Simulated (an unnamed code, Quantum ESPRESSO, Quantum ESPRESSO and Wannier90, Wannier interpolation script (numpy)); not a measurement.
**1 ML V on Au(111), fcc site, 1 substrate layers: intrinsic Hall effects**

Aim: the intrinsic anomalous Hall and Nernst conductivities of 1 ML V on Au(111), fcc site, 1 substrate layers, and how far they are converged.

Calculated with Quantum ESPRESSO and Wannier90; PBEsol, plane waves, spinors with spin–orbit coupling; Wannier interpolation.

## (1) Starting point

The cell holds 2 atoms: 1 Au and 1 V. Its edges and angles: a = 2.878 Å, b = 2.878 Å, c = 16.228 Å, α = 90.0°, β = 90.0°, γ = 120.0°. pseudomorphic film on a typed substrate lattice, hard-sphere layer spacings, unrelaxed, 14 A of vacuum. Vacuum lies along c.

 

## (2) The state with spin–orbit coupling

Anomalous and spin Hall currents need spin–orbit coupling here, so the states are spinors from the start. The run fixes the density and the energy scale for the windows of the Wannier step. With the coupling on, the direction of the moments lowers the symmetry and decides which components may be finite.

Starting order: parallel moments, majority spin along (0.00, 0.00, 1.00).

Input file scf.in:

```
&control
  calculation = 'scf', prefix = 'w', outdir = './tmp', pseudo_dir = './pseudo'
/
&system
  ibrav = 0, nat = 2, ntyp = 2
  ecutwfc = 57
  occupations = 'smearing', smearing = 'mv', degauss = 0.009996
  nbnd = 55
  noncolin = .true., lspinorb = .true.
  starting_magnetization(2) = 0.173, angle1(2) = 0.0000, angle2(2) = 0.0000
/
&electrons
  conv_thr = 1e-09, mixing_beta = 0.4, mixing_mode = 'plain', electron_maxstep = 100
/
CELL_PARAMETERS angstrom
 2.87792500 0.00000000 0.00000000
 -1.43896200 2.49235600 0.00000000
 0.00000000 0.00000000 16.22751300
ATOMIC_SPECIES
 Au 1.0 Au.upf
 V 1.0 V.upf
ATOMIC_POSITIONS crystal
 Au 0.00000000 0.00000000 0.43136600
 V 0.66666700 0.33333300 0.56863400
K_POINTS automatic
 8 8 1 0 0 0
```

Run with:

```
$ OMP_NUM_THREADS=1 mpirun -n 2 pw.x -nk 2 -in scf.in > scf.out
```

What it wrote:

```text
[excerpt: banner, timings and solver notes left out]
Program PWSCF v.7.5 starts
     bravais-lattice index     =            0
     lattice parameter (alat)  =       5.4385  a.u.
     unit-cell volume          =     785.4854 (a.u.)^3
     number of atoms/cell      =            2
     number of atomic types    =            2
     number of electrons       =        32.00
     number of Kohn-Sham states=           55
     kinetic-energy cutoff     =      57.0000  Ry
     charge density cutoff     =     228.0000  Ry
     scf convergence threshold =      1.0E-09
     mixing beta               =       0.4000
     number of iterations used =            8  plain     mixing
     Exchange-correlation= PBESOL
                           (   1   4  10   8   0   0   0)
     Noncollinear calculation with spin-orbit
     celldm(1)=   5.438490  celldm(2)=   0.000000  celldm(3)=   0.000000
     celldm(4)=   0.000000  celldm(5)=   0.000000  celldm(6)=   0.000000
     crystal axes: (cart. coord. in units of alat)
               a(1) = (   1.000000   0.000000   0.000000 )
               a(2) = (  -0.500000   0.866025   0.000000 )
               a(3) = (   0.000000   0.000000   5.638616 )
     reciprocal axes: (cart. coord. in units 2 pi/alat)
               b(1) = (  1.000000  0.577350 -0.000000 )
[... cut ...]
     estimated scf accuracy    <          1.7E-09 Ry
     total magnetization       =     0.00     0.00     2.37 Bohr mag/cell
     absolute magnetization    =     2.41 Bohr mag/cell
     iteration #100     ecut=    57.00 Ry     beta= 0.40
     total energy              =    -442.55133813 Ry
     estimated scf accuracy    <          1.8E-09 Ry
     total magnetization       =    -0.00    -0.00     2.37 Bohr mag/cell
     absolute magnetization    =     2.41 Bohr mag/cell
     End of self-consistent calculation
     convergence NOT achieved after 100 iterations: stopping
     XML data file, charge density
     Called by init_run:
     Called by electrons:
     Called by c_bands:
     Called by *egterg:
     Called by h_psi:
                                        0.00s GPU  (    3376 calls)
     General routines
     Parallel routines
=------------------------------------------------------------------------------=
   JOB DONE.
=------------------------------------------------------------------------------=
=------------------------------------------------------------------------------=
   JOB DONE.
=------------------------------------------------------------------------------=
```

The job ended after 19 min (2 MPI ranks of Arm Neoverse V1, shared host).

The run stopped without converging, so none of its numbers is a property of the system.

## (3) Summary of results

| Quantity | Value |
| --- | --- |
| Hall conductivities | none obtained |

The self-consistent run didn't converge, so no Wannier model was built.

[Logs and program files are shortened in this print: banners, set-up blocks, solver, clock and traceback lines can be left out without a mark of their own.]

[Logs are printed without paths, hosts, clocks, repeated set-up lines and the standing remarks that a program may print on its own settings, such as how far it seeks lower states.]

[Hosts, paths, dates, database ids (printed as entryN), source tags and the programs' standing remarks are cut or masked in the printed files.]

[Where a cell is said to come from a database of computed structures, the database is the Materials Project.]

[Lattice constants of own cells that a recipe calls measured were typed without a cited source.]
